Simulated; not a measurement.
Entries from a set of simulations; values are calculated unless marked as measured.

```cif
data_cati2zn2
_symmetry_space_group_name_H-M 'I4/mmm'
_symmetry_Int_Tables_number 139
_cell_length_a 4.6078
_cell_length_b 4.6078
_cell_length_c 9.8011
_cell_angle_alpha 90.000
_cell_angle_beta 90.000
_cell_angle_gamma 90.000
_cell_volume 208.09
loop_
_atom_site_label
_atom_site_type_symbol
_atom_site_symmetry_multiplicity
_atom_site_Wyckoff_symbol
_atom_site_fract_x
_atom_site_fract_y
_atom_site_fract_z
_atom_site_occupancy
Zn1 Zn 4 d 0.50000 0.00000 0.25000 1
Ti1 Ti 4 e 0.50000 0.50000 0.14336 1
Ca1 Ca 2 a 0.00000 0.00000 0.00000 1
_calc_subject 'CaTi2Zn2, from a guessed structure to a relaxed one'
_calc_method 'DFT, PBEsol, plane-wave PAW, files of the set soft_1, scalar-relativistic, no spin, cell and ions relaxed at zero pressure; PAW set soft_1 (and 1 further level or step)'
_calc_program 'unnamed code'
_calc_settings_of_one_run 'cutoff 420 eV, 9×9×9 k-mesh, Fermi-Dirac occupations, smearing width 0.05 eV, PAW set soft 1'
_calc_cost '2 runs, 31 s in all on 4 threads of AMD EPYC 9R14 (Zen 4), shared host (the runs of this entry)'
_calc_notes 'Bands cross the Fermi level, so it is a metal or semimetal at this level. The runs have no spin, and magnetism wasn’t tested.'
_calc_space_group_relaxed 'I4/mmm'
_calc_conventional_cell 'a = 4.608, b = 4.608, c = 9.801 Å; α = 90.0°, β = 90.0°, γ = 90.0°'
_calc_volume_per_atom '20.81 Å³ (guess 18.85)'
```

[Logs are printed without paths, hosts, clocks, repeated set-up lines and the standing remarks that a program may print on its own settings, such as how far it seeks lower states.]

[Hosts, paths, dates, database ids (printed as entryN), source tags and the programs' standing remarks are cut or masked in the printed files.]
